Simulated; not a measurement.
# Simulated STM of Ni(110)-(2x1)-O, longbridge site, part 2 of 4

Aim: Tersoff-Hamann images and vacuum spectra of Ni(110)-(2x1)-O, longbridge site.

Plane-wave DFT, LDA, built-in PAW (the session's first sound run).

So far, work function, upper face (eV): step 2 (relaxation) 4.85.

## (3) Band densities for the images

This step: plane-wave DFT, LDA, built-in PAW; Tersoff-Hamann images.

In the Tersoff-Hamann model the current follows the density of the states between the Fermi level and the bias, at the tip's place. That density is a faint tail, so the mesh is dense, empty bands are added and converged tightly, and narrow windows give the spectrum.

input.yaml

```yaml
crystal:
  lattice:
    - [3.52, 0.0, 0.0]
    - [0.0, 4.9780317396, 0.0]
    - [0.0, 0.0, 22.7884637231]
  atoms:
    - { symbol: Ni, position: [0.0, 0.0, 0.3729957448], spin: 0.7 }
    - { symbol: Ni, position: [0.0, 0.5, 0.3729957448], spin: 0.7 }
    - { symbol: Ni, position: [0.5, 0.25, 0.4276070583], spin: 0.7 }
    - { symbol: Ni, position: [0.5, 0.75, 0.4276070583], spin: 0.7 }
    - { symbol: Ni, position: [0.0, 0.0, 0.4758974584], spin: 0.7 }
    - { symbol: Ni, position: [0.0, 0.5, 0.4757773321], spin: 0.7 }
    - { symbol: Ni, position: [0.5, 0.2547966869, 0.5322194727], spin: 0.7 }
    - { symbol: Ni, position: [0.5, 0.7452033131, 0.5322194727], spin: 0.7 }
    - { symbol: Ni, position: [0.0, 0.0, 0.5872047387], spin: 0.7 }
    - { symbol: Ni, position: [0.0, 0.5, 0.5764839011], spin: 0.7 }
    - { symbol: O, position: [0.5, 0.0, 0.5935616675] }
magnetization:
  spin_polarized: true
kpoints:
  mp_grid: { grid: [18, 12, 1] }
hamiltonian:
  xc: lda
scf:
  occupations: { method: fermi_dirac, width: 0.05 }
  convergence: { dr2_threshold: 1.0e-09 }
  n_extra_bands: 23
efield:
  axis: 3
  dipole_correction: true
  ramp_position: 0.97
  ramp_width: 0.06
output:
  band_densities:
    - { e_range: [-0.05, 0] }
    - { e_range: [-0.4, 0] }
    - { e_range: [-1.2, 0] }
    - { e_range: [0, 0.05] }
    - { e_range: [0, 0.4] }
    - { e_range: [0, 1.2] }
    - { e_range: [-2.0, -1.8] }
    - { e_range: [-1.8, -1.6] }
    - { e_range: [-1.6, -1.4] }
    - { e_range: [-1.4, -1.2] }
    - { e_range: [-1.2, -1.0] }
    - { e_range: [-1.0, -0.8] }
    - { e_range: [-0.8, -0.6] }
    - { e_range: [-0.6, -0.4] }
    - { e_range: [-0.4, -0.2] }
    - { e_range: [-0.2, 0.0] }
    - { e_range: [0.0, 0.2] }
    - { e_range: [0.2, 0.4] }
    - { e_range: [0.4, 0.6] }
    - { e_range: [0.6, 0.8] }
    - { e_range: [0.8, 1.0] }
    - { e_range: [1.0, 1.2] }
    - { e_range: [1.2, 1.4] }
    - { e_range: [1.4, 1.6] }
    - { e_range: [1.6, 1.8] }
    - { e_range: [1.8, 2.0] }
  band_residual_tolerance: 0.0001
  dos: { projected: true, e_range: [-5, 4] }
  write_potential: true
  write_density: true
  volumetric_format: npy
```

Run with:

```
$ dft run input.yaml --threads 8 --pin off --max-ram 12288MiB --backend cpu --events-out ev --progress --plain --runs-dir out
```

Numbers of over 12 decimals in the logs are rounded to 6 here.

The program printed:

```text
[...]
Crystal: 11 atoms, lattice volume = 399.315 Å³
Basis set: ecut = 420 eV, 7799 PW (Γ)
Bands: 116, of which v1, the nominal top of the filled ones, is band 93 counted from 1 (92 counted from 0)
Symmetry: 4 space group operations
k-points: 70 of 216
[...]
Starting moments: Σ|m| = 7 μB on 10 of 11 sites
[...]
SCF iter   1: F=—  HF=-58272.732319 eV  |F-HF|=—  |Δ(HF+E_count)|=         —  Δρ=4.19e-2 (↑2.49e-2 ↓4.19e-2)  dr2=1.50e1  dr2_m=1.87e0  M=8.578 μB ∫|m|=8.912 μB  β_m=1.00  ethr=3.10e-3  p=0.000 e·Å  D=3.85e-6 V/Å  ΔV_dip=-0.00 eV  dr2_dipole=1.67e-2  V_vac-E_F(+/−)=7.19/7.19 eV  ⟨swp⟩=9.6  Hψ=83987  notcnv=0  defer=648
[...]
SCF iter  19: F=-58282.155102 eV  HF=-58282.155102 eV  |F-HF|=1.09e-10  |Δ(HF+E_count)|=   1.00e-9  Δρ=1.71e-7 (↑7.44e-8 ↓1.71e-7)  dr2=2.17e-10  dr2_m=2.06e-11  M=6.253 μB ∫|m|=6.807 μB  ethr=1.00e-12  p=-0.007 e·Å  D=-3.03e-3 V/Å  ΔV_dip=0.07 eV  dr2_dipole=6.25e-12  V_vac-E_F(+/−)=4.85/4.78 eV  ⟨swp⟩=3.7  Hψ=41116  notcnv=0
SCF 1 converged in 19 iterations: F = -58282.155102 eV  dr2 = 2.17e-10
[...]
SCF converged after 19 iterations
Magnetization: 6.2528 μB (96.1264 up, 89.8736 down)
Absolute magnetization: 6.8122 μB (∫|ρ↑−ρ↓|, with the PAW one-centre terms)
[...]
Per-site moments (μB) at R_I (Å): [(0.738856, 0.967301), (0.782567, 0.966172), (0.662778, 0.983431), (0.662778, 0.983431), (0.708999, 0.967301), (0.704378, 0.946666), (0.518229, 0.778622), (0.518229, 0.778622), (0.290366, 0.728455), (0.704685, 0.946666), (0.098632, 0.728455)]
Free energy (F): -58282.155102 eV
[...]
Internal energy: -58282.015661 eV  (E = F + TS)
E sigma→0 (E₀):  -58282.085381 eV
Entropy (-TS):   -0.139442 eV (-12.677 meV/atom)
Fermi energy:    1.618276 eV
Dipole field:    D = -0.003033 V/Å  (p = -0.006694 e·Å, saw-weighted, corrected)
Work function:   Φ+ = 4.8503 eV   Φ− = 4.7812 eV
[...]
--- Band table (eV; the first three rows and the last of 140) ---
  k-point 0 ↑: bands = [... 89 lower, 1.0032, 1.1078, 1.1116, 1.1208, 1.1279, 1.2278, 1.2727, 1.9144, ... 19 higher]
  k-point 1 ↑: bands = [... 89 lower, 1.0036, 1.0608, 1.0971, 1.1188, 1.1497, 1.2272, 1.2601, 1.8896, ... 19 higher]
  k-point 2 ↑: bands = [... 89 lower, 0.9841, 1.0102, 1.0706, 1.0910, 1.1676, 1.2378, 1.2379, 1.6551, ... 19 higher]
  k-point 69 ↓: bands = [... 89 lower, 1.4124, 1.6880, 1.8106, 1.8745, 1.9327, 2.0570, 2.0930, 2.5012, ... 19 higher]
--- Band densities, each state counted as filled ---
  window                                       electrons  max residual (eV)  cut levels
  e_range: [-0.05, 0]                0.097222 + 0.638889             2.1e-6           0
  e_range: [-0.4, 0]                 1.773148 + 6.481481             2.5e-6           0
  e_range: [-1.2, 0]               15.527778 + 16.638889             2.6e-6           0
  e_range: [0, 0.05]                 0.092593 + 0.699074             2.7e-6           0
  e_range: [0, 0.4]                  0.912037 + 5.986111             9.2e-6           0
  e_range: [0, 1.2]                  2.268519 + 7.759259             4.8e-5           0
  e_range: [-2, -1.8]                1.740741 + 2.791667             2.4e-6           0
  e_range: [-1.8, -1.6]              2.282407 + 3.097222             2.4e-6           0
  e_range: [-1.6, -1.4]              2.759259 + 2.101852             2.3e-6           0
  e_range: [-1.4, -1.2]              2.916667 + 2.060185             2.6e-6           0
  e_range: [-1.2, -1]                2.930556 + 2.268519             2.6e-6           0
  e_range: [-1, -0.8]                3.763889 + 2.449074             2.5e-6           0
  e_range: [-0.8, -0.6]              3.986111 + 2.101852             2.3e-6           0
  e_range: [-0.6, -0.4]              3.074074 + 3.337963             2.3e-6           0
  e_range: [-0.4, -0.2]              1.273148 + 3.416667             2.5e-6           0
  e_range: [-0.2, 0]                 0.500000 + 3.064815             2.3e-6           0
  e_range: [0, 0.2]                  0.324074 + 3.180556             8.1e-6           0
  e_range: [0.2, 0.4]                0.587963 + 2.805556             9.2e-6           0
  e_range: [0.4, 0.6]                0.319444 + 0.416667             4.4e-5           0
  e_range: [0.6, 0.8]                0.282407 + 0.629630             4.2e-5           0
  e_range: [0.8, 1]                  0.407407 + 0.467593             3.1e-5           0
  e_range: [1, 1.2]                  0.347222 + 0.259259             4.8e-5           0
  e_range: [1.2, 1.4]                0.287037 + 0.513889             3.3e-5           0
  e_range: [1.4, 1.6]                0.282407 + 0.263889             3.5e-5           0
  e_range: [1.6, 1.8]                0.236111 + 0.356481             4.4e-5           0
  e_range: [1.8, 2]                  0.300926 + 0.310185             4.2e-5           0
```

Wall time 8.1 min (8 threads of Arm Neoverse N1, shared host); peak memory 6.7 GiB; 62 min of CPU time.

This step gave:

```
energy at zero smearing        : -58282.0854 eV
total moment                   : 6.253 μB
work function, upper face      : 4.850 eV
work function, lower face      : 4.781 eV
dipole along the normal        : -0.006694 e·Å
decay constant at -0.05 V      : 1.307 Å⁻¹
decay constant at -0.4 V       : 1.304 Å⁻¹
decay constant at -1.2 V       : 1.335 Å⁻¹
decay constant at +0.05 V      : 1.254 Å⁻¹
decay constant at +0.4 V       : 1.166 Å⁻¹
decay constant at +1.2 V       : 1.108 Å⁻¹
step between the vacuum levels : 0.06913 eV
```

Tip height over the top atom over a1 and a2. Constant current at the density 3.551e-08 e/Å^3, sample bias +0.05 V.

Ten even steps from '_' (4.39 Å) to '@' (4.63 Å):
```
@@@@@@@@%%%%##****++++++==++++++****##%%%%@@@@@@
@@@@%%%%%%####**++++==========++++**####%%%%%%@@
%%%%######****++++====------====++++****######%%
********++++++====----::::::----====++++++******
++++++======----::::::::::::::::::----======++++
----------::::::..................::::::--------
::::::::::........______________........::::::::
............__________________________..........
..........______________________________........
............__________________________..........
::::::::::........______________........::::::::
----------::::::..................::::::--------
++++++======----::::::::::::::::::----======++++
********++++++====----::::::----====++++++******
%%%%######****++++====------====++++****######%%
@@@@%%%%%%####**++++==========++++**####%%%%%%@@
@@@@@@@@%%%%##****++++++==++++++****##%%%%@@@@@@
@@@@@@@@%%%%####**++++++++++++++**####%%%%@@@@@@
```
Columns: a1 from 0 to 0.958; rows upwards: a2 from 0 to 0.944.

Tip height over the top atom over a1 and a2. Constant current at the density 3.457e-05 e/Å^3, sample bias +0.4 V, tip polarisation 0.4 along the up spin.

Ten even steps from '_' (2.74 Å) to '@' (3.16 Å):
```
########**++==--::..__________..::--==++**######
########**++==--::..__________..::--==++**######
########**++====--::..______..::--====++**######
%%%%####****++==--::::......::::--==++****####%%
%%%%%%####****++==----::::::----==++****####%%%%
@@%%%%%%####****++====------====++****####%%%%%%
@@@@@@%%%%%%##****++++======++++****##%%%%%%@@@@
@@@@@@@@%%%%####****++++++++++****####%%%%@@@@@@
@@@@@@@@@@%%%%##****++++++++++****##%%%%@@@@@@@@
@@@@@@@@%%%%####****++++++++++****####%%%%@@@@@@
@@@@@@%%%%%%##****++++======++++****##%%%%%%@@@@
@@%%%%%%####****++====------====++****####%%%%%%
%%%%%%####****++==----::::::----==++****####%%%%
%%%%####****++==--::::......::::--==++****####%%
########**++====--::..______..::--====++**######
########**++==--::..__________..::--==++**######
########**++==--::..__________..::--==++**######
########**++==--::..__________..::--==++**######
```
Columns: a1 from 0 to 0.958; rows upwards: a2 from 0 to 0.944.

Tip height over the top atom over a1 and a2. Constant current at the density 8.247e-05 e/Å^3, sample bias -1.2 V.

Values in Å, 12 rows by 16 columns, each cell a mean:
```
3.20 3.19 3.16 3.12 3.06 3.00 2.92 2.88 2.87 2.89 2.95 3.01 3.08 3.13 3.17 3.19
3.16 3.15 3.12 3.09 3.02 2.97 2.89 2.85 2.84 2.86 2.92 2.98 3.05 3.10 3.14 3.16
3.10 3.09 3.06 3.03 2.97 2.92 2.86 2.82 2.81 2.83 2.88 2.93 2.99 3.04 3.08 3.09
3.05 3.04 3.02 2.99 2.94 2.89 2.84 2.81 2.80 2.82 2.86 2.90 2.96 2.99 3.03 3.05
3.01 3.01 2.99 2.96 2.92 2.88 2.84 2.82 2.81 2.83 2.86 2.89 2.94 2.97 2.99 3.01
3.00 3.00 2.98 2.95 2.92 2.89 2.85 2.83 2.82 2.83 2.86 2.89 2.93 2.96 2.99 3.00
3.01 3.00 2.98 2.96 2.92 2.89 2.85 2.82 2.82 2.83 2.86 2.89 2.94 2.96 2.99 3.00
3.03 3.02 3.00 2.97 2.93 2.89 2.84 2.81 2.80 2.82 2.86 2.90 2.95 2.98 3.01 3.03
3.09 3.08 3.05 3.01 2.96 2.91 2.85 2.81 2.80 2.82 2.87 2.92 2.98 3.02 3.06 3.08
3.14 3.13 3.10 3.06 3.00 2.95 2.88 2.84 2.82 2.85 2.90 2.96 3.03 3.07 3.11 3.13
3.19 3.18 3.15 3.11 3.05 2.99 2.92 2.87 2.86 2.88 2.95 3.01 3.08 3.12 3.17 3.19
3.21 3.20 3.17 3.13 3.07 3.01 2.94 2.89 2.88 2.90 2.96 3.02 3.10 3.14 3.19 3.21
```
Columns: a1 from 0 to 0.958; rows upwards: a2 from 0 to 0.944.

Tip height over the top atom over a1 and a2. Constant current at the density 1.400e-06 e/Å^3, sample bias -1.2 V, tip polarisation 0.4 along the up spin.

Values in Å, 12 rows by 16 columns, each cell a mean:
```
4.61 4.60 4.58 4.56 4.53 4.50 4.46 4.44 4.44 4.45 4.48 4.51 4.54 4.57 4.59 4.60
4.59 4.58 4.57 4.55 4.51 4.49 4.45 4.44 4.43 4.44 4.47 4.49 4.53 4.55 4.58 4.59
4.56 4.56 4.54 4.52 4.49 4.47 4.44 4.42 4.42 4.43 4.45 4.47 4.50 4.53 4.55 4.56
4.54 4.53 4.52 4.50 4.48 4.45 4.43 4.42 4.41 4.42 4.44 4.46 4.49 4.51 4.52 4.53
4.51 4.51 4.50 4.48 4.46 4.44 4.42 4.41 4.41 4.41 4.43 4.45 4.47 4.49 4.50 4.51
4.51 4.50 4.49 4.48 4.46 4.44 4.42 4.41 4.41 4.41 4.43 4.45 4.47 4.48 4.50 4.50
4.51 4.51 4.50 4.48 4.46 4.44 4.42 4.41 4.41 4.41 4.43 4.45 4.47 4.49 4.50 4.51
4.53 4.52 4.51 4.49 4.47 4.45 4.43 4.41 4.41 4.42 4.43 4.45 4.48 4.50 4.51 4.52
4.55 4.55 4.53 4.52 4.49 4.46 4.44 4.42 4.42 4.42 4.45 4.47 4.50 4.52 4.54 4.55
4.58 4.57 4.56 4.54 4.51 4.48 4.45 4.43 4.42 4.43 4.46 4.48 4.52 4.54 4.56 4.58
4.60 4.60 4.58 4.56 4.53 4.50 4.46 4.44 4.44 4.45 4.47 4.50 4.54 4.56 4.59 4.60
4.61 4.61 4.59 4.57 4.53 4.50 4.47 4.45 4.44 4.45 4.48 4.51 4.55 4.57 4.60 4.61
```
Columns: a1 from 0 to 0.958; rows upwards: a2 from 0 to 0.944.

Density over a1 and a2. Constant height 4.5 Å over the top atom, sample bias +1.2 V, tip polarisation 0.4 along the up spin.

Ten even steps from '0' (3.36 × 1e-6 e/Å³) to '9' (6.17 × 1e-6 e/Å³):
```
333222111000000011122233
433332211100000111223333
444443322211111222334444
555554433332223333445555
776665554444444445556667
888777666555555566677788
998888777666666677788889
999998887776667778889999
999998887777777778889999
999998887776667778889999
998888777666666677788889
888777666555555566677788
776665554444444445556667
555554433332223333445555
444443322211111222334444
433332211100000111223333
333222111000000011122233
333222110000000001122233
```
Columns: a1 from 0 to 0.958; rows upwards: a2 from 0 to 0.944.

Table of local density of states 4 A over the top atom by energy, zero at the Fermi level; values in e/(Å³ eV):

| energy (eV) | mean over the cell | over O (atom 11) | over Ni (atom 9) |
| --- | --- | --- | --- |
| -1.90 | 8.6e-7 | 1.2e-6 | 1.7e-6 |
| -1.70 | 4.9e-6 | 4.7e-6 | 6.1e-6 |
| -1.50 | 4.1e-6 | 4.1e-6 | 5.9e-6 |
| -1.30 | 4.5e-6 | 3.4e-6 | 4.9e-6 |
| -1.10 | 7.3e-6 | 7.0e-6 | 1.1e-5 |
| -0.90 | 4.1e-6 | 3.5e-6 | 6.4e-6 |
| -0.70 | 3.7e-6 | 3.1e-6 | 7.3e-6 |
| -0.50 | 5.6e-6 | 3.8e-6 | 7.6e-6 |
| -0.30 | 5.1e-6 | 3.5e-6 | 6.6e-6 |
| -0.10 | 2.6e-6 | 2.7e-6 | 4.2e-6 |
| -0.03 | 2.7e-6 | 3.5e-6 | 4.5e-6 |
| 0.03 | 2.5e-6 | 2.5e-6 | 3.7e-6 |
| 0.10 | 4.7e-6 | 3.6e-6 | 6.5e-6 |
| 0.30 | 1.3e-5 | 8.7e-6 | 1.2e-5 |
| 0.50 | 5.1e-6 | 3.2e-6 | 5.4e-6 |
| 0.70 | 1.4e-5 | 1.1e-5 | 1.4e-5 |
| 0.90 | 1.4e-5 | 9.2e-6 | 1.3e-5 |
| 1.10 | 1.9e-5 | 1.1e-5 | 1.5e-5 |
| 1.30 | 3.2e-5 | 2.1e-5 | 2.5e-5 |
| 1.50 | 2.9e-5 | 1.9e-5 | 2.4e-5 |
| 1.70 | 4.9e-5 | 3.8e-5 | 4.5e-5 |
| 1.90 | 1.2e-4 | 1.0e-4 | 1.2e-4 |

Spin polarisation of the vacuum states at 4 A against energy, zero at the Fermi level:

| energy (eV) | mean over the cell | over O (atom 11) | over Ni (atom 9) |
| --- | --- | --- | --- |
| -1.90 | -0.344 | -0.357 | -0.451 |
| -1.70 | 0.550 | 0.516 | 0.504 |
| -1.50 | 0.447 | 0.319 | 0.387 |
| -1.30 | -0.196 | -0.0254 | 0.0956 |
| -1.10 | -0.551 | -0.668 | -0.535 |
| -0.90 | 0.0754 | -0.0103 | -0.0483 |
| -0.70 | 0.0850 | 0.135 | 0.203 |
| -0.50 | -0.0364 | 0.0622 | -0.123 |
| -0.30 | 0.00545 | 0.0793 | -0.0776 |
| -0.10 | -0.377 | -0.378 | -0.506 |
| -0.03 | -0.651 | -0.539 | -0.897 |
| 0.03 | -0.618 | -0.696 | -0.739 |
| 0.10 | -0.727 | -0.801 | -0.705 |
| 0.30 | 0.185 | 0.360 | 0.261 |
| 0.50 | 0.375 | 0.460 | 0.186 |
| 0.70 | -0.509 | -0.583 | -0.501 |
| 0.90 | -0.0978 | -0.250 | -0.0632 |
| 1.10 | 0.602 | 0.592 | 0.460 |
| 1.30 | -0.213 | -0.102 | -0.136 |
| 1.50 | -0.0629 | -0.0253 | -0.0330 |
| 1.70 | 0.215 | 0.302 | 0.247 |
| 1.90 | 0.197 | 0.177 | 0.204 |

States from 0 to 1.2 eV. The planar mean of the window's density by height over the top atom:

| height over the top atom (Å) | planar mean of the window's density (e/Å³) |
| --- | --- |
| 1.50 | 0.00321 |
| 1.75 | 0.00190 |
| 2.00 | 0.00112 |
| 2.25 | 6.6e-4 |
| 2.50 | 3.8e-4 |
| 2.75 | 2.2e-4 |
| 3.00 | 1.3e-4 |
| 3.25 | 7.4e-5 |
| 3.50 | 4.3e-5 |
| 3.75 | 2.5e-5 |
| 4.00 | 1.4e-5 |
| 4.25 | 8.1e-6 |
| 4.50 | 4.7e-6 |
| 4.75 | 2.7e-6 |
| 5.00 | 1.5e-6 |
| 5.25 | 8.9e-7 |
| 5.50 | 5.1e-7 |
| 5.75 | 2.9e-7 |
| 6.00 | 1.7e-7 |
| 6.25 | 9.9e-8 |
| 6.50 | 5.7e-8 |
| 6.75 | 3.4e-8 |
| 7.00 | 2.0e-8 |
| 7.25 | 1.2e-8 |

Projected DOS per atom over height of the atomic layer and energy from the Fermi level. Layers: Ni2 Ni2 Ni2 Ni2 Ni2O from below.

Ten even steps from '0' (0.10 states/eV) to '9' (4.11 states/eV), each cell a mean:
```
00000
00000
00000
00000
00000
00000
00000
00000
10111
44432
64455
97655
84545
85544
55443
56563
34342
24341
13431
12420
01210
01100
```
Columns: height of the atomic layer (Å) from 8.5 to 13.3 (not evenly spaced); rows upwards: energy from the Fermi level (eV) from -4.97 to 3.92.

Site moment by atom:

| atom | site moment (μB) |
| --- | --- |
| Ni1 | 0.739 |
| Ni2 | 0.783 |
| Ni3 | 0.663 |
| Ni4 | 0.663 |
| Ni5 | 0.709 |
| Ni6 | 0.704 |
| Ni7 | 0.518 |
| Ni8 | 0.518 |
| Ni9 | 0.290 |
| Ni10 | 0.705 |
| O11 | 0.099 |

Spin density in the cb plane at fractional x = 0.500, with atoms of Ni and O within 0.2 Å of it.

Ten even steps from '0' (0.0 e/Å³) to '9' (1.9 e/Å³), each cell a mean:
```
00000000000000000000001000000000000000000000
00000000000010000000000000000000000000000000
00000000000571000154000000000000000000000000
00000000000471000164000000000000000000000000
00000000000010000010000000000000000000000000
00000000000000000000000000000000000000000000
00000000000000000000000000000000000000000000
00000000000000000000000000000000000000000000
00000000000231000132000000000000000000000000
00000000000692000285000000000000000000000000
00000000000230000021000000000000000000000000
00000000000000000000000000000000000000000000
00000000000000000000001000000000000000000000
```
Columns run along c (16.0 Å, from fractional 0.24 to 0.94 of the cell), rows up along b (5.0 Å). Atoms in or near the plane, at fractional coordinates: Ni at (0.43, 0.25), Ni at (0.43, 0.75), Ni at (0.53, 0.25), Ni at (0.53, 0.75), O at (0.59, 0.00).

Band density in the cb plane at fractional x = 0.500, with atoms of Ni and O within 0.2 Å of it.

Ten steps, logarithmic in the rise over the least value, from '0' (0.00 Å⁻³) to '9' (0.19 Å⁻³), each cell a mean:
```
00000000000111000011145420000000000000000000
00000000012554100355112210000000000000000000
00000000014896201698400000000000000000000000
00000000014896202698410000000000000000000000
00000000002553101465200000000000000000000000
00000000001111000121000000000000000000000000
00000000000100000110000000000000000000000000
00000000001332001343100000000000000000000000
00000000014785201587310000000000000000000000
00000000014997202699410000000000000000000000
00000000013785201477301100000000000000000000
00000000001232100133124320000000000000000000
00000000000000000000155531000000000000000000
```
Columns run along c (16.0 Å, from fractional 0.24 to 0.94 of the cell), rows up along b (5.0 Å). Atoms in or near the plane, at fractional coordinates: Ni at (0.43, 0.25), Ni at (0.43, 0.75), Ni at (0.53, 0.25), Ni at (0.53, 0.75), O at (0.59, 0.00).

(Part 2 of 4 ends here.)

[Logs are printed without paths, hosts, clocks, repeated set-up lines and the standing remarks that a program may print on its own settings, such as how far it seeks lower states.]

[Hosts, paths, dates, database ids (printed as entryN), source tags and the programs' standing remarks are cut or masked in the printed files.]
